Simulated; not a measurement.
# What other settings do to the phonons of TiTe2 monolayer (2H)

Which inputs matter for the phonons of TiTe2 monolayer (2H), and which break the run?

Calculated with an electronic-structure code; DFT PBE, scalar-relativistic, plane waves, PAW.

## (1) The structure

The cell holds 3 atoms: 1 Ti and 2 Te. Cell: a = 3.748 Å, b = 3.748 Å, c = 31.000 Å, α = 90.0°, β = 90.0°, γ = 120.0°. Vacuum lies along c.

## (2) Linear response at the zone centre

The cell comes from relaxations at this level that are not shown. The zone centre comes first: it holds the modes that light can see, as far as symmetry allows. No field response is asked.

Input file input.yaml:

```yaml
crystal:
  lattice:
    - [3.7476444032, 0.0, 0.0]
    - [-1.8738222016, 3.2455552575, 0.0]
    - [0.0, 0.0, 31.0]
  atoms:
    - { symbol: Ti, position: [0.3333333333, 0.6666666667, 0.3225806452] }
    - { symbol: Te, position: [0.6666666667, 0.3333333333, 0.3801991612] }
    - { symbol: Te, position: [0.6666666667, 0.3333333333, 0.2649621291] }
  periodic: [true, true, false]
kpoints:
  mp_grid: { grid: [12, 12, 1] }
hamiltonian:
  xc: pbe
scf:
  occupations: { method: gaussian, width: 0.01 }
output:
  eigenvalues: true
phonons:
  method: dfpt
```

Launch:

```sh
$ dft run input.yaml --threads 8 --pin off --max-ram 14336MiB --backend cpu --events-out ev --progress --plain --runs-dir out
```

Numbers of over 12 decimals in the logs are rounded to 6 here.

Output:

```text
Warning: crystal.symmetry: narrowed to the stabiliser of the run's FFT grids — unitary ops 12 → 6. A phonons.method: dfpt run fills in the rows of the dynamical matrix that it does not solve by its symmetry operations, which is exact only for operations that map its FFT grids onto themselves: filled in by any other, the frequencies could depend on the order in which like atoms are typed, or, by more than the grids' own error, on where the crystal sits among the grids' points. Excluded: 6 operations. The run can therefore solve more perturbations, solve them on more k-points, or both, and cost more. [rest of the remark cut]
Engine: dft, x86_64-unknown-linux-gnu
Pseudopotentials: kind: paw
Pseudopotential: Ti, paw, valence charge 12, recommended cutoff 420 eV (normal), Ti.paw
Pseudopotential: Te, paw, valence charge 16, recommended cutoff 420 eV (normal), Te.paw
Functional definition: PBE
  parameter kappa = 0.804
  parameter beta = 0.066725
  exchange = pbe_x(kappa = kappa, mu = beta*pi^2/3)
  correlation = pbe_c(beta = beta)
Crystal: 3 atoms, lattice volume = 377.059 Å³
Basis set: ecut = 420 eV, 7399 PW (Γ), exchange–correlation on 54×54×432 points (8 copies of the dense FFT grid, shifted against one another)
Bands: 27, of which v1, the nominal top of the filled ones, is band 22 counted from 1 (21 counted from 0)
Symmetry: 12 space group operations
k-points: 43 of 144 (irreducible under 2 space group operations, time reversal used)
Non-local potential: Ti, projectors of the file, l = 0: 3, l = 1: 2, l = 2: 3, l = 3: 1
Non-local potential: Te, projectors of the file, l = 0: 2, l = 1: 2, l = 2: 2, l = 3: 2
PAW form: soft (Blöchl's): semilocal exchange-correlation on the pseudo side does not see the compensation charge
PAW one-centre angular grid: Ti, 590 points (default); XC on 64 Gauss nodes
PAW one-centre angular grid: Te, 590 points (default); XC on 64 Gauss nodes
Initial density: superposition of atomic densities (neutral atoms: chi_scale 0, normalization atom), corrected by the library's trained network
Initial wavefunctions: pseudopotential atomic-orbital guess
Functional: x = pbe(κ = 0.804, μ = 0.219515), c = pbe(β = 0.066725)
SCF iter   1: F=—  HF=-16461.360524 eV  |F-HF|=—  |Δ(HF+E_count)|=         —  Δρ=3.45e-3  dr2=1.05e-1  ethr=1.77e-3  ⟨swp⟩=15.0  Hψ=7993  notcnv=0
preconditioner: auto → Resta (q_TF=auto, 1.907 Å⁻¹)  ε∞=2.6  [insulator: Δε(μ)=0.215 eV  Ē_g=6.085 eV  σ=0.010 eV  W_gap=1.00  n_scr=18 (ndim 8)  ℏωp=7.6 eV  f_vac=0.753  D(μ)=0.00/eV (n_scr^D=0)  ε∞_Penn≈2.6  vacuum switching on, ρ_ref=2.7e-3 e/Å³]
SCF iter   2: F=—  HF=-16461.379195 eV  |F-HF|=—  |Δ(HF+E_count)|=   1.87e-2  Δρ=6.38e-3  dr2=3.28e-1  ethr=2.39e-4  ⟨swp⟩=4.3  Hψ=2561  notcnv=0  defer=43  recentre
SCF iter   3: F=—  HF=-16461.353519 eV  |F-HF|=—  |Δ(HF+E_count)|=   2.57e-2  Δρ=2.33e-3  dr2=4.30e-2  ethr=2.39e-4  ⟨swp⟩=3.3  Hψ=1758  notcnv=0  defer=43
SCF iter   4: F=—  HF=-16461.351208 eV  |F-HF|=—  |Δ(HF+E_count)|=   2.31e-3  Δρ=1.41e-3  dr2=5.40e-3  ethr=9.77e-5  ⟨swp⟩=2.9  Hψ=1666  notcnv=0  defer=43
SCF iter   5: F=—  HF=-16461.352673 eV  |F-HF|=—  |Δ(HF+E_count)|=   1.46e-3  Δρ=1.91e-4  dr2=2.46e-4  ethr=1.23e-5  ⟨swp⟩=3.4  Hψ=2269  notcnv=0  defer=43
SCF iter   6: F=—  HF=-16461.352698 eV  |F-HF|=—  |Δ(HF+E_count)|=   2.50e-5  Δρ=1.16e-4  dr2=4.96e-5  ethr=5.60e-7  ⟨swp⟩=3.2  Hψ=1966  notcnv=0  defer=43
SCF iter   7: F=—  HF=-16461.352702 eV  |F-HF|=—  |Δ(HF+E_count)|=   4.57e-6  Δρ=3.43e-5  dr2=3.43e-6  ethr=1.13e-7  ⟨swp⟩=3.1  Hψ=2318  notcnv=0  defer=43
SCF iter   8: F=—  HF=-16461.352754 eV  |F-HF|=—  |Δ(HF+E_count)|=   5.17e-5  Δρ=8.60e-6  dr2=6.15e-7  ethr=7.79e-9  ⟨swp⟩=3.0  Hψ=2441  notcnv=0  defer=43
SCF iter   9: F=—  HF=-16461.352754 eV  |F-HF|=—  |Δ(HF+E_count)|=   9.41e-8  Δρ=1.28e-6  dr2=7.80e-9  ethr=1.40e-9  ⟨swp⟩=3.0  Hψ=1733  notcnv=0  defer=43
SCF iter  10: F=—  HF=-16461.352754 eV  |F-HF|=—  |Δ(HF+E_count)|=  9.24e-10  Δρ=4.73e-7  dr2=1.15e-9  ethr=1.77e-11  ⟨swp⟩=4.0  Hψ=2485  notcnv=0  defer=43
SCF iter  11: F=—  HF=-16461.352754 eV  |F-HF|=—  |Δ(HF+E_count)|=   1.18e-9  Δρ=1.03e-7  dr2=6.96e-11  ethr=2.62e-12  ⟨swp⟩=3.0  Hψ=2021  notcnv=0  defer=43
SCF iter  12: F=—  HF=-16461.352754 eV  |F-HF|=—  |Δ(HF+E_count)|=  6.40e-10  Δρ=5.53e-8  dr2=2.01e-11  ethr=1.00e-12  ⟨swp⟩=17.0  Hψ=7513  notcnv=0
SCF iter  13: F=-16461.352754 eV  HF=-16461.352754 eV  |F-HF|=6.91e-11  |Δ(HF+E_count)|=  1.09e-11  Δρ=7.70e-9  dr2=5.58e-13  ethr=1.00e-12  ⟨swp⟩=6.3  Hψ=4779  notcnv=0
SCF 1 converged in 13 iterations: F = -16461.352754 eV  dr2 = 5.58e-13
  greatest PAW one-centre occupation: 0.999 electrons in one spin orbital (limit 2), on the Ti atom at site 0 (counted from 0), in its partial waves of l = 0
DFPT response loops at Γ: preconditioner auto → none (the input reference at scf.mixing.eps_inf says where Resta's filter doesn't serve); β = 0.50; Broyden in place of MSR1
SCF converged after 13 iterations
Free energy (F): -16461.352754 eV
Harris-Foulkes:  -16461.352754 eV  (|F-HF|=6.91e-11)
Internal energy: -16461.352754 eV  (E = F + TS)
E sigma→0 (E₀):  -16461.352754 eV
Fermi energy:    -5.221562 eV
--- Per-component energies (eV) ---
  E_band       = -1331.233923
  E_kinetic    = 632.445560
  E_local      = -88367.590764  (includes V_loc(G=0)·N_el)
  E_nonlocal   = -611.707489
  E_hartree    = 44138.392823
  E_xc         = -345.844951
  E_vxc        = -329.893994  (∫ρ·V_xc dr)
  E_paw        = -10372.627759  (= ΣΔE_a)
  E_vpaw       = -931.272590  (= ΣTr[D̂ρ^β])
  E_aug_tail   = -0.000241  (compensation charges beyond the density's cutoff)
  E_ewald      = 38465.580066
  E_smearing   = -0.000000  (= −TS)
  E_closure    = -0.000000  (closes the sum)
  Σ components = -16461.352754   (vs F -16461.352754, Δ=0.00e0)
--- Band table (eV; the first three rows and the last of 43) ---
  k-point 0: bands = [... 18 lower, -6.0424, -6.0424, -5.3122, -5.3122, -4.4289, -2.5103, -2.5103, -2.3724, ... 1 higher]
  k-point 1: bands = [... 18 lower, -6.2933, -6.0120, -5.4239, -5.4124, -4.4606, -2.7884, -2.7093, -2.5164, ... 1 higher]
  k-point 2: bands = [... 18 lower, -6.5212, -5.9301, -5.7239, -5.6966, -4.5964, -3.1633, -3.0953, -2.8507, ... 1 higher]
  k-point 42: bands = [... 18 lower, -7.8566, -7.3665, -7.2194, -5.9126, -4.7090, -3.5325, -3.3861, -2.9585, ... 1 higher]
--- Phonons (Γ-DFPT): 6 representative perturbations + reference, on 43 of 144 k-points (Σ response iterations 25) ---
  ASR residual: 7.353e-5 → 0.000e0 eV/Å²; symmetrization residual: 3.561e-5 eV/Å²
  The last average, over the group as it would stand without the narrowing to the FFT grids, took up to 3.822e-6 eV/Å² of the zone centre's force constants
  ASR residual per site (eV/Å²): 7.35e-5 3.78e-5 3.29e-5
  Γ frequencies (cm⁻¹): 0.00 0.00 0.00 57.10 57.10 147.26 187.22 187.22 255.78
  non-analytic LO–TO correction: not included (Born effective charges unavailable; polar crystals: no LO–TO splitting at Γ)
```

Elapsed: 52 s, on 8 threads of AMD EPYC 7R43, shared host; peak memory 2.1 GiB; 5.9 min of CPU time.

In the SCF lines HF is the Harris–Foulkes energy and dr2 the Hartree energy of the density residual, in eV; the loop may stop once dr2 is under the threshold and the program's other checks hold. Hψ counts applications of the Hamiltonian.

This step gave:

* gap on the k-mesh: 0.1818 eV
* sum-rule residual before enforcement: 7.35e-5 eV/Å²
* point group: -6m2
* area per atom: 4.054 Å²
* highest optical mode at the zone centre (no LO-TO term): 255.8 cm⁻¹
* lowest optical zone-centre mode: 57.1 cm⁻¹

Without the LO-TO term. Patterns of degenerate modes are one choice out of their space. Modes at Γ, with each element's share of the kinetic energy:

| mode | frequency (cm⁻¹) | symmetry | Ti % | Te % |
| --- | --- | --- | --- | --- |
| 1 | 0.0 | acoustic | 16 | 84 |
| 2 | 0.0 | acoustic | 16 | 84 |
| 3 | 0.0 | acoustic | 16 | 84 |
| 4 | 57.1 | E'' | 0 | 100 |
| 5 | 57.1 | E'' | 0 | 100 |
| 6 | 147.3 | A1' | 0 | 100 |
| 7 | 187.2 | E' | 84 | 16 |
| 8 | 187.2 | E' | 84 | 16 |
| 9 | 255.8 | A2'' | 84 | 16 |

Displacements in mode 5 (57.1 cm⁻¹), the largest set to 1:
```
Ti1  0.00  0.00  0.00
Te2 -1.00 -0.47  0.00
Te3  1.00  0.47  0.00
```

Displacements in mode 9 (255.8 cm⁻¹), the largest set to 1:
```
Ti1  0.00  0.00  1.00
Te2  0.00  0.00 -0.19
Te3  0.00  0.00 -0.19
```

Before it was imposed, the acoustic sum rule was missed by 7.4e-5 eV/Å². Small misses are needed for a sound result but don't prove that mesh and cutoff are converged. The lowest optical mode is real, 57.1 cm⁻¹.

## (3) Phonons on a q mesh

Stability and thermal properties need the whole zone. Linear response on a 3×3×1 q mesh gives force constants as far as a supercell of that size would.

input.yaml: that of step 2 with these lines changed.

```diff
@@ -20 +20,10 @@
   method: dfpt
+  qmesh: [3, 3, 1]
+  temperatures: { t_max: 1000, t_step: 50 }
+  qpath:
+    path:
+      - [0.0, 0.0, 0.0]
+      - [0.5, 0.0, 0.0]
+      - [0.33333333, 0.33333333, 0.0]
+      - [0.0, 0.0, 0.0]
+    npoints: 10
```

Output:

```text
[...]
Crystal: 3 atoms, lattice volume = 377.059 Å³
Basis set: ecut = 420 eV, 7399 PW (Γ), exchange–correlation on 54×54×432 points (8 copies of the dense FFT grid, shifted against one another)
Bands: 27, of which v1, the nominal top of the filled ones, is band 22 counted from 1 (21 counted from 0)
Symmetry: 12 space group operations
k-points: 19 of 144 (irreducible under 6 space group operations, time reversal used)
[...]
SCF iter   1: F=—  HF=-16461.360566 eV  |F-HF|=—  |Δ(HF+E_count)|=         —  Δρ=3.44e-3  dr2=1.04e-1  ethr=1.77e-3  ⟨swp⟩=14.7  Hψ=3445  notcnv=0
[...]
SCF iter  13: F=-16461.352754 eV  HF=-16461.352754 eV  |F-HF|=5.09e-11  |Δ(HF+E_count)|=  2.91e-11  Δρ=2.29e-8  dr2=4.27e-12  ethr=1.00e-12  ⟨swp⟩=5.6  Hψ=2256  notcnv=0
SCF 1 converged in 13 iterations: F = -16461.352754 eV  dr2 = 4.27e-12
[...]
NSCF: frozen V_eff on 19 k-points
[...]
DFPT response loops at q = (0, 0, 0) (fractional): preconditioner auto → none (the input reference at scf.mixing.eps_inf says where Resta's filter doesn't serve); β = 0.50; Broyden in place of MSR1
[...]
SCF converged after 13 iterations
Free energy (F): -16461.352754 eV
[...]
Internal energy: -16461.352754 eV  (E = F + TS)
E sigma→0 (E₀):  -16461.352754 eV
Fermi energy:    -5.221561 eV
[...]
--- Band table (eV; the first three rows and the last of 19) ---
  k-point 0: bands = [... 18 lower, -6.0424, -6.0424, -5.3122, -5.3122, -4.4289, -2.5103, -2.5103, -2.3724, ... 1 higher]
  k-point 1: bands = [... 18 lower, -6.2933, -6.0120, -5.4239, -5.4124, -4.4606, -2.7884, -2.7093, -2.5164, ... 1 higher]
  k-point 2: bands = [... 18 lower, -6.5212, -5.9301, -5.7239, -5.6966, -4.5964, -3.1633, -3.0952, -2.8507, ... 1 higher]
  k-point 18: bands = [... 18 lower, -8.4447, -7.6618, -7.6452, -5.9875, -4.4787, -3.7787, -3.0216, -2.9918, ... 1 higher]
--- Phonons (Γ-DFPT): 6 representative perturbations + reference (Σ response iterations 23) ---
  ASR residual: 7.901e-5 → 0.000e0 eV/Å²; symmetrization residual: 5.864e-5 eV/Å²
[...]
ASR residual per site (eV/Å²): 7.90e-5 4.84e-5 5.10e-5
  Γ frequencies (cm⁻¹): 0.00 0.00 0.00 57.10 57.10 147.26 187.22 187.22 255.78
--- Phonons (arbitrary-q DFPT): 3 irreducible q on the 3×3×1 mesh ---
  q = [0.0000, 0.0000, 0.0000] (star 1, of the zone-centre solve; hermiticity 1.21e-5, symmetrization 6.93e-12, taken by the last average 4.95e-7): 0.00 0.00 0.00 57.10 57.10 147.26 187.22 187.22 255.78
  q = [0.0000, 0.3333, 0.0000] (star 6, 9 solved perturbations on 78 of 144 k-point pairs; hermiticity 4.73e-6, symmetrization 1.13e-9, taken by the last average 5.10e-7): 39.00 62.53 69.51 100.98 101.68 128.08 187.77 200.33 258.37
  q = [0.3333, 0.3333, 0.0000] (star 2, 6 solved perturbations in 327 linear systems a pass and spin channel, the states on 78 of 144 k-point pairs; hermiticity 4.52e-6, symmetrization 1.37e-7, taken by the last average 5.16e-7): 54.78 96.60 99.45 101.97 106.81 118.63 141.51 218.14 255.03
  sum rule: each row above includes the acoustic sum rule's correction from the zone centre's row sums; it moved no ω² by more than (0.67 cm⁻¹)²
  mesh force constants: q→R imaginary residual 1.43e-16; ASR residual 7.901e-5 → 0.000e0 eV/Å²; symmetrization residual 6.217e-15 eV/Å²
  interpolated dispersion: 31 rows × 9 modes
  density of states and harmonic sums: on the 21×21×1 q-mesh, interpolated from the force constants of a 3×3×1 supercell (no non-analytic term)
  largest difference from the sums on the solved wave vectors: F 1.07e-1 eV, S 1.34e-4 and C_V 2.70e-5 eV/K
  zero-point energy: 0.070325 eV/cell   skipped modes (ω ≤ 0): 4, of them read as no rigid motion or as one in doubt: 1 (1.361e-2 modes/cell left out, lowest -2.11 cm⁻¹)   left out of the sums: 2.27e-3 of the cell's modes: C_V's classical limit lies that fraction below 3 k_B per atom; for a crystal, a wire or a layer, F and S can be off by more, and a phonons.interpolated_qmesh denser along its periods is the remedy for the sampling
```

Run time: 3.4 min. Hardware: 8 threads; peak memory 2.7 GiB; 25 min of CPU time.

Numbers from this step:

```
sum-rule residual before enforcement                    : 7.90e-5 eV/Å²
lowest frequency on the path                            : -2.184 cm⁻¹
highest frequency on the path or at a solved wavevector : 272.8 cm⁻¹
mean frequency                                          : 126.4 cm⁻¹
lowest mode on the q mesh (acoustic modes at Γ apart)   : 39 cm⁻¹
zero-point energy per atom                              : 23.44 meV
heat capacity at 300 K                                  : 23.94 J/(mol atoms K)
vibrational entropy at 300 K                            : 42.51 J/(mol atoms K)
```

Frequencies (cm⁻¹) solved at each irreducible wavevector; negative means imaginary. Frequencies by wavevector, by row:

| q in reciprocal lattice units | star | mode 1 | mode 2 | mode 3 | mode 4 | mode 5 | mode 6 | mode 7 | mode 8 | mode 9 |
| --- | --- | --- | --- | --- | --- | --- | --- | --- | --- | --- |
| 0 0 0 | 1 | 0 | 0 | 0 | 57.1 | 57.1 | 147.3 | 187.2 | 187.2 | 255.8 |
| 0 0.3333 0 | 6 | 39 | 62.5 | 69.5 | 101 | 101.7 | 128.1 | 187.8 | 200.3 | 258.4 |
| 0.3333 0.3333 0 | 2 | 54.8 | 96.6 | 99.5 | 102 | 106.8 | 118.6 | 141.5 | 218.1 | 255 |

Symmetry leaves 3 wavevectors to solve. The lowest mode among them, the acoustic zeros apart, lies at q = (0, 0.333, 0) and is real, 39.0 cm⁻¹.

## (4) Test: Anderson mixing at beta 1.5

The change under test: Anderson mixing at beta 1.5. Strong mixing can keep the SCF from settling. Against the base run the input also has no q mesh and a cap on SCF iterations.

input.yaml, the sections that differ from step 3:

```yaml
scf:
  occupations: { method: gaussian, width: 0.01 }
  max_iter: 60
  mixing: { algorithm: anderson, beta: 1.5, ndim: 1, preconditioner: none }
phonons:
  method: dfpt
# crystal, kpoints, hamiltonian, output: as in step 3
```

Output:

```text
Error: invalid value for `scf.mixing.beta`: must be finite and in (0, 1]; got 1.5
```

It took 0.05 s on 8 threads; peak memory 0.044 GiB.

The program refused the input before any cycle.

The program's message: “Error: invalid value for `scf.mixing.beta`: must be finite and in (0, 1]; got 1.5”

The fault put into the input: mixing far too strong.

## (5) Test: cold smearing 0.2 eV

The change under test: cold smearing 0.2 eV. Smearing changes how the states near the Fermi level or the gap screen a displacement. Against the base run the input also has a 2×2×1 q mesh.

input.yaml, the sections that differ from step 4:

```yaml
scf:
  occupations: { method: cold, width: 0.2 }
phonons:
  method: dfpt
  qmesh: [2, 2, 1]
  temperatures: { t_max: 1000, t_step: 50 }
  qpath:
    path:
      - [0.0, 0.0, 0.0]
      - [0.5, 0.0, 0.0]
      - [0.33333333, 0.33333333, 0.0]
      - [0.0, 0.0, 0.0]
    npoints: 10
# crystal, kpoints, hamiltonian, output: as in step 4
```

Output:

```text
[...]
Crystal: 3 atoms, lattice volume = 377.059 Å³
Basis set: ecut = 420 eV, 7399 PW (Γ), exchange–correlation on 54×54×432 points (8 copies of the dense FFT grid, shifted against one another)
Bands: 27, of which v1, the nominal top of the filled ones, is band 22 counted from 1 (21 counted from 0)
Symmetry: 12 space group operations
k-points: 19 of 144 (irreducible under 6 space group operations, time reversal used)
[...]
SCF iter   1: F=—  HF=-16461.355531 eV  |F-HF|=—  |Δ(HF+E_count)|=         —  Δρ=3.45e-3  dr2=1.13e-1  ethr=1.77e-3  ⟨swp⟩=11.6  Hψ=3047  notcnv=0
[...]
SCF iter  11: F=-16461.348005 eV  HF=-16461.348005 eV  |F-HF|=2.84e-10  |Δ(HF+E_count)|=  4.00e-10  S|Δr|=    0.00e0  Δρ=4.11e-8  dr2=6.95e-12  ethr=1.00e-12  ⟨swp⟩=12.4  Hψ=4223  notcnv=0
SCF 1 converged in 11 iterations: F = -16461.348005 eV  dr2 = 6.95e-12
[...]
SCF converged after 11 iterations
Stability not checked: this state was not tested for a lower state beside it, because cold or Methfessel-Paxton smearing, or corrected tetrahedra, fill the levels in a way that the test cannot read (fill_not_monotonic; see scf.lower_state_search)
Free energy (F): -16461.348005 eV
[...]
Internal energy: -16461.361864 eV  (E = F + TS)
E sigma→0 (E₀):  -16461.352624 eV
Entropy (-TS):   0.013859 eV (4.620 meV/atom)
Fermi energy:    -5.312725 eV
Step filling:    the computed levels leave a gap of 0.1828 eV = 0.9 smearing widths at the electron count; against every level under it full and every level over it empty, smearing changes F+E_penalty+E_count by +4.838 meV and its σ→0 estimate by +0.218 meV
[...]
--- Band table (eV; the first three rows and the last of 19) ---
  k-point 0: bands = [... 18 lower, -6.0551, -6.0551, -5.3283, -5.3283, -4.4488, -2.5230, -2.5230, -2.3845, ... 1 higher]
  k-point 1: bands = [... 18 lower, -6.3055, -6.0245, -5.4397, -5.4263, -4.4804, -2.8021, -2.7218, -2.5287, ... 1 higher]
  k-point 2: bands = [... 18 lower, -6.5313, -5.9423, -5.7324, -5.7117, -4.6154, -3.1776, -3.1110, -2.8634, ... 1 higher]
  k-point 18: bands = [... 18 lower, -8.4555, -7.6686, -7.6553, -5.9976, -4.4936, -3.8009, -3.0372, -3.0085, ... 1 higher]
[...]
ASR residual: 1.802e-4 → 0.000e0 eV/Å²; symmetrization residual: 1.961e-5 eV/Å²
[...]
ASR residual per site (eV/Å²): 4.01e-5 1.80e-4 1.71e-4
  Γ frequencies (cm⁻¹): 0.00 0.00 0.00 58.22 58.22 135.55 135.55 151.61 255.77
--- Phonons (arbitrary-q DFPT): 2 irreducible q on the 2×2×1 mesh ---
[...]
interpolated dispersion: 31 rows × 9 modes
[...]
zero-point energy: 0.068837 eV/cell   skipped modes (ω ≤ 0): 3   left out of the sums: 8.33e-4 of the cell's modes: C_V's classical limit lies that fraction below 3 k_B per atom; for a crystal, a wire or a layer, F and S can be off by more, and a phonons.interpolated_qmesh denser along its periods is the remedy for the sampling
```

Elapsed: 1.9 min, on 8 threads; peak memory 2.1 GiB; 13 min of CPU time.

This step gave:

| Item | Value |
| --- | --- |
| gap on the k-mesh | 0.1828 eV |
| sum-rule residual before enforcement | 1.80e-4 eV/Å² |
| lowest frequency on the path | 0 cm⁻¹ |
| highest frequency on the path or at a solved wavevector | 267.3 cm⁻¹ |
| mean frequency | 123.5 cm⁻¹ |
| lowest optical zone-centre mode | 58.22 cm⁻¹ |
| lowest mode on the q mesh (acoustic modes at Γ apart) | 56.89 cm⁻¹ |
| zero-point energy per atom | 22.95 meV |
| heat capacity at 300 K | 24.03 J/(mol atoms K) |
| vibrational entropy at 300 K | 42.66 J/(mol atoms K) |

(Continued in part 2 of 2.)

[Logs are printed without paths, hosts, clocks, repeated set-up lines and the standing remarks that a program may print on its own settings, such as how far it seeks lower states.]

[Hosts, paths, dates, database ids (printed as entryN), source tags and the programs' standing remarks are cut or masked in the printed files.]
